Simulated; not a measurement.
# W2C(OH)2 MXene bilayer (AB) in a perpendicular field, part 2 of 3

Aim: how the W2C(OH)2 MXene bilayer (AB) screens a field along its normal, and what the field does to its bands. A positive field points along +c.

Plane-wave DFT, PBE-D3(BJ), built-in PAW (the session's first sound run).

So far. Step 2 (Relaxation): The lattice constant a goes from 3.125 to 2.890 Å.

### 3. Single point, field 0

A sawtooth potential applies the field, turning back in the middle of the vacuum. With the dipole correction the typed value is the field outside the slab. The induced dipole is small, so the SCF threshold is tight.

The cell differs from the one that the last finished run ended in (c 62.189 → 35.302 Å).

Input file input.yaml:

```yaml
crystal:
  lattice:
    - [2.8896286528, 0.0, 0.0]
    - [-1.4448143264, 2.5024918208, 0.0]
    - [0.0, 0.0, 35.3016422653]
  atoms:
    - { symbol: H, position: [0.3333333333, 0.6666666667, 0.2549456462] }
    - { symbol: O, position: [0.3333333333, 0.6666666667, 0.2828323946] }
    - { symbol: W, position: [0.6666666667, 0.3333333333, 0.3249224499] }
    - { symbol: C, position: [0.0, 0.0, 0.3630770942] }
    - { symbol: W, position: [0.3333333333, 0.6666666667, 0.4016253929] }
    - { symbol: O, position: [0.6666666667, 0.3333333333, 0.442784286] }
    - { symbol: H, position: [0.6666666667, 0.3333333333, 0.4711495302] }
    - { symbol: H, position: [0.6666666667, 0.3333333333, 0.5288504698] }
    - { symbol: O, position: [0.6666666667, 0.3333333333, 0.557215714] }
    - { symbol: W, position: [0.0, 0.0, 0.5983746071] }
    - { symbol: C, position: [0.3333333333, 0.6666666667, 0.6369229058] }
    - { symbol: W, position: [0.6666666667, 0.3333333333, 0.6750775501] }
    - { symbol: O, position: [0.0, 0.0, 0.7171676054] }
    - { symbol: H, position: [0.0, 0.0, 0.7450543538] }
kpoints:
  mp_grid: { grid: [18, 18, 1] }
  band_path:
    path: [[0, 0, 0], [0.5, 0, 0], [0.33333333, 0.33333333, 0], [0, 0, 0]]
    npoints: 16
hamiltonian:
  xc: pbe
  dispersion: d3bj
scf:
  occupations: { method: fermi_dirac, width: 0.05 }
  convergence: { dr2_threshold: 1.0e-10 }
efield:
  axis: 3
  dipole_correction: true
  ramp_position: 0.97
  ramp_width: 0.06
  amplitude: 0
output:
  dos: { projected: true, e_range: [-6, 5] }
  bader: true
  write_potential: true
  write_density: true
  volumetric_format: npy
  elf: true
```

On the command line:

```sh
$ dft run input.yaml --threads 4 --pin off --max-ram 6144MiB --backend cpu --events-out ev --progress --plain --runs-dir out
```

Numbers of over 12 decimals in the logs are rounded to 6 here.

Output:

```text
[...]
Crystal: 14 atoms, lattice volume = 255.276 Å³
Basis set: ecut = 420 eV, 4977 PW (Γ)
Bands: 60, of which v1, the nominal top of the filled ones, is band 46 counted from 1 (45 counted from 0)
Symmetry: 6 space group operations
k-points: 37 of 324 (time reversal used)
[...]
SCF iter   1: F=—  HF=-44372.708923 eV  |F-HF|=—  |Δ(HF+E_count)|=         —  Δρ=1.04e-2  dr2=9.99e-1  ethr=1.77e-3  p=0.000 e·Å  D=2.73e-13 V/Å  ΔV_dip=-0.00 eV  dr2_dipole=4.29e-7  V_vac-E_F(+/−)=1.60/1.60 eV  ⟨swp⟩=8.5  Hψ=10303  notcnv=0  defer=29
efield: sawtooth ramp at fractional position 0.9700 (set: `efield.ramp_position`, or a place that a band, a saddle search or an elastic batch's reference lends), width 0.0600; the density the first Hamiltonian is built on has a dipole p = 0.000 e·Å; the dipole correction subtracts the counter field D = 2.73e-13 V/Å, which shifts the + side's vacuum level by -0.00 eV against the − side's; the planar-averaged density in the ramp window peaks in size at 3.4e-5 e/Å³
[...]
SCF iter   2: F=—  HF=-44372.605977 eV  |F-HF|=—  |Δ(HF+E_count)|=   1.03e-1  Δρ=3.85e-3  dr2=8.71e-2  ethr=1.09e-3  p=-0.000 e·Å  D=-2.64e-5 V/Å  ΔV_dip=0.00 eV  dr2_dipole=7.82e-6  V_vac-E_F(+/−)=2.22/2.22 eV  ⟨swp⟩=2.4  Hψ=3609  notcnv=0  defer=129
[...]
SCF iter  13: F=-44372.595862 eV  HF=-44372.595862 eV  |F-HF|=1.46e-11  |Δ(HF+E_count)|=  8.73e-11  Δρ=4.87e-8  dr2=4.62e-11  ethr=1.00e-12  p=-0.000 e·Å  D=-4.52e-8 V/Å  ΔV_dip=0.00 eV  dr2_dipole=8.51e-13  V_vac-E_F(+/−)=2.49/2.49 eV  ⟨swp⟩=12.2  Hψ=6465  notcnv=0
SCF 1 converged in 13 iterations: F = -44372.595862 eV  dr2 = 4.62e-11
[...]
NSCF: frozen V_eff on 49 k-points
efield: sawtooth ramp at fractional position 0.9700 (kept from the solve that this one continues, or follows in the run), width 0.0600; the density the first Hamiltonian is built on has a dipole p = -0.000 e·Å; the dipole correction subtracts the counter field D = -4.52e-8 V/Å, which shifts the + side's vacuum level by +0.00 eV against the − side's; the planar-averaged density in the ramp window peaks in size at 7.9e-6 e/Å³
[...]
SCF converged after 13 iterations
Free energy (F): -44372.595862 eV
[...]
Internal energy: -44372.539025 eV  (E = F + TS)
E sigma→0 (E₀):  -44372.567444 eV
Entropy (-TS):   -0.056837 eV (-4.060 meV/atom)
Fermi energy:    6.518215 eV
Dipole field:    D = -0.000001 V/Å  (p = -0.000002 e·Å, saw-weighted, corrected)
Work function:   Φ+ = 2.4903 eV   Φ− = 2.4904 eV
Levels:          The Fermi level and band energies are counted from a zero that moves with the ramp; work functions are not
[...]
--- Band table (eV; the first three rows and the last of 37) ---
  k-point 0: bands = [... 42 lower, 5.0432, 5.0432, 5.0439, 5.0439, 6.0498, 6.4788, 6.4789, 6.8452, ... 10 higher]
  k-point 1: bands = [... 42 lower, 4.9082, 4.9218, 5.1306, 5.1314, 6.0460, 6.4903, 6.5053, 6.7908, ... 10 higher]
  k-point 2: bands = [... 42 lower, 4.5821, 4.6336, 5.3830, 5.3837, 5.9500, 6.3768, 6.5047, 6.6727, ... 10 higher]
  k-point 36: bands = [... 42 lower, 6.2105, 6.2884, 6.2884, 6.4329, 6.7591, 6.7591, 7.8557, 7.8557, ... 10 higher]
--- Bader charges: 14 sites ---
  site symbol  charge [e]  shift [e]
     0      H      0.4815     0.0013
     1      O     -1.2167     0.0024
     2      W      1.5120     0.0031
     3      C     -1.5538     0.0040
     4      W      1.5383     0.0032
     5      O     -1.2112     0.0020
     6      H      0.4498     0.0009
     7      H      0.4499     0.0009
     8      O     -1.2112     0.0020
     9      W      1.5383     0.0032
    10      C     -1.5537     0.0040
    11      W      1.5120     0.0031
    12      O     -1.2167     0.0024
    13      H      0.4815     0.0013
  estimated error of the sums over rays = 3.5e-4 e
```

Wall time 58 s (4 threads of Intel Xeon Platinum 8488C (Sapphire Rapids), shared host); peak memory 1.1 GiB; 3.8 min of CPU time.

Numbers from this step:

```yaml
energy_at_zero_smearing: -44372.5674 eV
work_function_upper_face: 2.490 eV
dipole_along_the_normal: -1.61e-6 e·Å
```

Running mean over a fixed 2.5 Å (it still follows the layers) of the planar mean; the ramp of the sawtooth is left out. Electron's electrostatic potential energy less the Fermi level against z:

```
z (Å)  electron's electrostatic potential energy less the Fermi level (eV)
    4                                                                 2.49
    5                                                                 2.47
    6                                                                 2.40
    7                                                                 2.11
    8                                                                0.859
    9                                                                -1.97
   10                                                                -7.13
   11                                                                -13.7
   12                                                                -14.9
   13                                                                -13.9
   14                                                                -14.6
   15                                                                -12.3
   16                                                                -4.40
   17                                                               -0.393
   18                                                                0.183
   19                                                                -2.92
   20                                                                -9.99
   21                                                                -14.2
   22                                                                -14.4
   23                                                                -14.4
   24                                                                -14.0
   25                                                                -9.61
   26                                                                -3.02
   27                                                                0.374
   28                                                                 1.90
   29                                                                 2.35
   30                                                                 2.46
   31                                                                 2.48
```

The density of states has structure finer than the step of the table below, so its rows give means over 0.2 eV, whole bins alone (the curve runs from -6 to 1.83 eV). Peaks (eV: height): -5.83: 19.2, -5.75: 18.9, -5.53: 13.5, -5.37: 9.21, -0.82: 7.41, -0.10: 7.47, 0.12: 10.7.

Table of density of states by energy, zero at the Fermi level; means over each step:

```
energy (eV)  density of states (states/eV a cell)
       -5.8                                  15.8
       -5.6                                  12.2
       -5.4                                  7.18
       -5.2                                  2.66
       -5.0                                  2.87
       -4.8                                  2.06
       -4.6                                  1.70
       -4.4                                  1.49
       -4.2                                  1.54
       -4.0                                  1.55
       -3.8                                  2.23
       -3.6                                  4.66
       -3.4                                  4.68
       -3.2                                  2.45
       -3.0                                  1.79
       -2.8                                  1.41
       -2.6                                  1.28
       -2.4                                  1.28
       -2.2                                  2.77
       -2.0                                  2.82
       -1.8                                  2.30
       -1.6                                  1.87
       -1.4                                  4.65
       -1.2                                  4.38
       -1.0                                  4.10
       -0.8                                  5.65
       -0.6                                  3.68
       -0.4                                  2.94
       -0.2                                  4.04
        0.0                                  6.28
        0.2                                  7.04
        0.4                                  6.56
        0.6                                  5.56
        0.8                                  4.79
        1.0                                  5.67
        1.2                                  5.97
        1.4                                  6.73
        1.6                                  9.25
```

Projected DOS per atom over height of the atomic layer and energy from the Fermi level. Layers: H O W C W O H H O W C W O H from below.

Ten even steps from '_' (0.00 states/eV) to '@' (2.11 states/eV), each cell a mean:
```
__..%%__%%..____..%%__%%..__
____++__++________++__++____
____==__==________==__==____
____==__==________==__==____
____++..**________**..++____
____==__--________--__==____
____::__::________::__::____
____==__==________==__==____
____==..==________==..==____
____::__::________::__::____
____::__::________::__::____
____..__..________..__..____
____..________________..____
____..__..________..__..____
____::::::________::::::____
__....::....____....::....__
________..________..________
____..__..________..__..____
____..__..________..__..____
____......________......____
__##--::::++____++::::--##__
__@@==++++@@____@@++++==@@__
```
Columns: height of the atomic layer (Å) from 9 to 26.3 (not evenly spaced); rows upwards: energy from the Fermi level (eV) from -5.96 to 1.78.

Electronic bands along the path, in eV, zero at the Fermi level:

```
  point  band 43  band 44  band 45  band 46  band 47  band 48  band 49  band 50
      Γ    -1.48    -1.48    -1.47    -1.47    -0.47    -0.04    -0.04     0.33
halfway    -1.80    -1.67    -0.64    -0.41    -0.26     0.05     0.16     0.16
      M    -1.46    -1.46     1.90     1.91     2.03     2.17     2.24     2.81
halfway    -0.91    -0.90     0.78     0.87     1.17     1.31     1.68     1.80
      K    -0.31    -0.23    -0.23    -0.09     0.24     0.24     1.34     1.34
halfway    -2.47    -2.36    -0.99    -0.89     0.17     0.17     0.55     1.03
      Γ    -1.48    -1.48    -1.47    -1.47    -0.47    -0.04    -0.04     0.33
```

Valence density in the ca plane at fractional y = 0.000, with atoms of C and W and O and H within 0.2 Å of it. It is the smooth field of the valence electrons, not physical close to the nuclei.

Ten even steps from '0' (0.0 e/Å³) to '9' (1.8 e/Å³), each cell a mean:
```
00000000000000000000000112489842110000000000
00000000000000000000011122356532211100000000
00000000000000000001221344322234422221000000
00000000000000000002332476311136742331000000
00000000000000000001222365322235632221000000
00000000000000000000111233334333321110000000
00000000000000000000000122478642210000000000
00000000000000000000000112599852110000000000
```
Columns run along c (16.0 Å, from fractional 0.08 to 0.53 of the cell), rows up along a (2.9 Å). Atoms in or near the plane, at fractional coordinates: C at (0.36, 0.00).

ELF in the ca plane at fractional y = 0.000, with atoms of C and W and O and H within 0.2 Å of it. It is the smooth field of the valence electrons, not physical close to the nuclei.

Ten even steps from '0' (0.01) to '9' (0.97), each cell a mean:
```
43210000000000000156365211232277689972101100
32211210001000012125652233222158866531000100
23214542101101245412323564233114431100000000
44215753211112357522334675234210000000001000
34215752111111256521224665234212210000000000
22212421001100124213542453222136753310000000
42211000000000001146664222232268778852001100
53210000000000000265146211232365389983101100
```
Columns run along c (16.0 Å, from fractional 0.39 to 0.84 of the cell), rows up along a (2.9 Å). Atoms in or near the plane, at fractional coordinates: W at (0.60, 0.00), O at (0.72, 0.00), H at (0.75, 0.00).

Electrostatic potential energy in the ca plane at fractional y = 0.000, with atoms of C and W and O and H within 0.2 Å of it. With pseudopotentials it is smooth inside the atoms' cores, unlike the true potential.

Values in eV, 5 rows by 16 columns, each cell a mean:
```
  9   8 -12 -45 -10   5   3 -25 -14   5   9   9   9   9   9   9
  8   8   2 -12   1  -2  -8   5   7   8   9   9   9   9   9   9
  8   7   5   2   3  -7 -15   6   8   8   9   9   9   9   9   9
  8   8  -2 -26  -1   1  -3  -1   5   7   9   9   9   9   9   9
  9   8 -15 -46 -13   6   4 -35 -28   4   9   9   9   9   9   9
```
Columns run along c (16.0 Å, from fractional 0.50 to 0.96 of the cell; values clipped at the 3rd and 97th percentile), rows up along a (2.9 Å). Atoms in or near the plane, at fractional coordinates: W at (0.60, 0.00), O at (0.72, 0.00), H at (0.75, 0.00).

The work function of the upper face is 2.49 eV.

### 4. Single point, field 0.1 V/Å

Changes to input.yaml since step 3:

```diff
@@ -36,6 +36,4 @@
   ramp_width: 0.06
-  amplitude: 0
+  amplitude: 0.1
 output:
-  dos: { projected: true, e_range: [-6, 5] }
-  bader: true
   write_potential: true
@@ -43,2 +41 @@
   volumetric_format: npy
-  elf: true
```

Output:

```text
[...]
Crystal: 14 atoms, lattice volume = 255.276 Å³
Basis set: ecut = 420 eV, 4977 PW (Γ)
Bands: 60, of which v1, the nominal top of the filled ones, is band 46 counted from 1 (45 counted from 0)
Symmetry: 6 space group operations
k-points: 37 of 324 (time reversal used)
[...]
k-point 0: bands = [... 42 lower, 5.0404, 5.0404, 5.0413, 5.0413, 6.0472, 6.4539, 6.4986, 6.8422, ... 10 higher]
  k-point 1: bands = [... 42 lower, 4.9055, 4.9191, 5.1278, 5.1288, 6.0433, 6.4755, 6.5147, 6.7880, ... 10 higher]
  k-point 2: bands = [... 42 lower, 4.5794, 4.6309, 5.3802, 5.3811, 5.9474, 6.3740, 6.5021, 6.6699, ... 10 higher]
  k-point 36: bands = [... 42 lower, 6.2078, 6.2840, 6.2872, 6.4302, 6.7549, 6.7578, 7.8530, 7.8531, ... 10 higher]
[key lines of the parts left out:]
SCF converged after 29 iterations
Free energy (F): -44372.600405 eV
Fermi energy:    6.515559 eV
Dipole field:    D = 0.064412 V/Å  (p = 0.090869 e·Å, saw-weighted, corrected)
```

Run time: 33 s. Hardware: 4 threads; peak memory 1 GiB; 2.1 min of CPU time.

The dipole is 0.0909 e·Å.

### 5. Atoms held, field -0.1 V/Å

Changes to input.yaml since step 4:

```diff
@@ -36,3 +36,3 @@
   ramp_width: 0.06
-  amplitude: 0.1
+  amplitude: -0.1
 output:
```

Output:

```text
[...]
Crystal: 14 atoms, lattice volume = 255.276 Å³
Basis set: ecut = 420 eV, 4977 PW (Γ)
Bands: 60, of which v1, the nominal top of the filled ones, is band 46 counted from 1 (45 counted from 0)
Symmetry: 6 space group operations
k-points: 37 of 324 (time reversal used)
[...]
k-point 0: bands = [... 42 lower, 5.0404, 5.0404, 5.0412, 5.0412, 6.0471, 6.4539, 6.4986, 6.8422, ... 10 higher]
  k-point 1: bands = [... 42 lower, 4.9055, 4.9191, 5.1278, 5.1287, 6.0433, 6.4755, 6.5146, 6.7880, ... 10 higher]
  k-point 2: bands = [... 42 lower, 4.5794, 4.6308, 5.3802, 5.3811, 5.9474, 6.3740, 6.5021, 6.6699, ... 10 higher]
  k-point 36: bands = [... 42 lower, 6.2078, 6.2840, 6.2872, 6.4302, 6.7549, 6.7578, 7.8530, 7.8531, ... 10 higher]
[key lines of the parts left out:]
SCF converged after 26 iterations
Free energy (F): -44372.600405 eV
Fermi energy:    6.515542 eV
Dipole field:    D = -0.064404 V/Å  (p = -0.090857 e·Å, saw-weighted, corrected)
```

Wall time 30 s (4 threads); peak memory 1 GiB; 1.9 min of CPU time.

The dipole is -0.0909 e·Å.

### 6. Single point, field 0.5 V/Å

Changes to input.yaml since step 5:

```diff
@@ -36,3 +36,3 @@
   ramp_width: 0.06
-  amplitude: -0.1
+  amplitude: 0.5
 output:
```

Output:

```text
[...]
Crystal: 14 atoms, lattice volume = 255.276 Å³
Basis set: ecut = 420 eV, 4977 PW (Γ)
Bands: 60, of which v1, the nominal top of the filled ones, is band 46 counted from 1 (45 counted from 0)
Symmetry: 6 space group operations
k-points: 37 of 324 (time reversal used)
[...]
k-point 0: bands = [... 42 lower, 4.9665, 4.9665, 4.9691, 4.9691, 5.9760, 6.2888, 6.5296, 6.7683, ... 10 higher]
  k-point 1: bands = [... 42 lower, 4.8323, 4.8463, 5.0539, 5.0566, 5.9720, 6.3272, 6.5215, 6.7136, ... 10 higher]
  k-point 2: bands = [... 42 lower, 4.5064, 4.5581, 5.3065, 5.3089, 5.8765, 6.2986, 6.4311, 6.5947, ... 10 higher]
  k-point 36: bands = [... 42 lower, 6.1355, 6.2053, 6.2191, 6.3578, 6.6763, 6.6892, 7.7805, 7.7807, ... 10 higher]
[key lines of the parts left out:]
SCF converged after 29 iterations
Free energy (F): -44372.709441 eV
Fermi energy:    6.443831 eV
Dipole field:    D = 0.322604 V/Å  (p = 0.455111 e·Å, saw-weighted, corrected)
```

It took 37 s on 4 threads; peak memory 1 GiB.

The dipole is 0.455 e·Å.

### 7. Single point, field -0.3 V/Å

Changes to input.yaml since step 6:

```diff
@@ -36,4 +36,6 @@
   ramp_width: 0.06
-  amplitude: 0.5
+  amplitude: -0.3
 output:
+  dos: { projected: true, e_range: [-6, 5] }
+  bader: true
   write_potential: true
@@ -41 +43,2 @@
   volumetric_format: npy
+  elf: true
```

Output:

```text
[...]
Crystal: 14 atoms, lattice volume = 255.276 Å³
Basis set: ecut = 420 eV, 4977 PW (Γ)
Bands: 60, of which v1, the nominal top of the filled ones, is band 46 counted from 1 (45 counted from 0)
Symmetry: 6 space group operations
k-points: 37 of 324 (time reversal used)
[...]
2      W      1.5089     0.0031
     3      C     -1.5532     0.0040
     4      W      1.5384     0.0032
     5      O     -1.2111     0.0020
     6      H      0.4496     0.0009
     7      H      0.4501     0.0009
     8      O     -1.2113     0.0020
     9      W      1.5383     0.0032
    10      C     -1.5543     0.0040
    11      W      1.5146     0.0031
    12      O     -1.2181     0.0025
    13      H      0.4689     0.0013
  estimated error of the sums over rays = 3.3e-4 e
[key lines of the parts left out:]
SCF converged after 31 iterations
Free energy (F): -44372.636787 eV
Fermi energy:    6.492245 eV
Dipole field:    D = -0.193657 V/Å  (p = -0.273200 e·Å, saw-weighted, corrected)
```

The job ended after 73 s (4 threads; peak memory 1.1 GiB; 4.8 min of CPU time).

The dipole is -0.273 e·Å.

(Part 2 of 3 ends here.)

[Logs are printed without paths, hosts, clocks, repeated set-up lines and the standing remarks that a program may print on its own settings, such as how far it seeks lower states.]

[Hosts, paths, dates, database ids (printed as entryN), source tags and the programs' standing remarks are cut or masked in the printed files.]

[Maps of the electrostatic potential energy from the program leave out the sawtooth potential of an applied field or a dipole correction, so their vacuum need not be flat; planar profiles and work functions include it.]

[The density of states shown here was stored with 400 of the rows of the run's finer table, so its peaks can read low, often by over a quarter, or be missed, and its means over a window can be off by a tenth or more.]
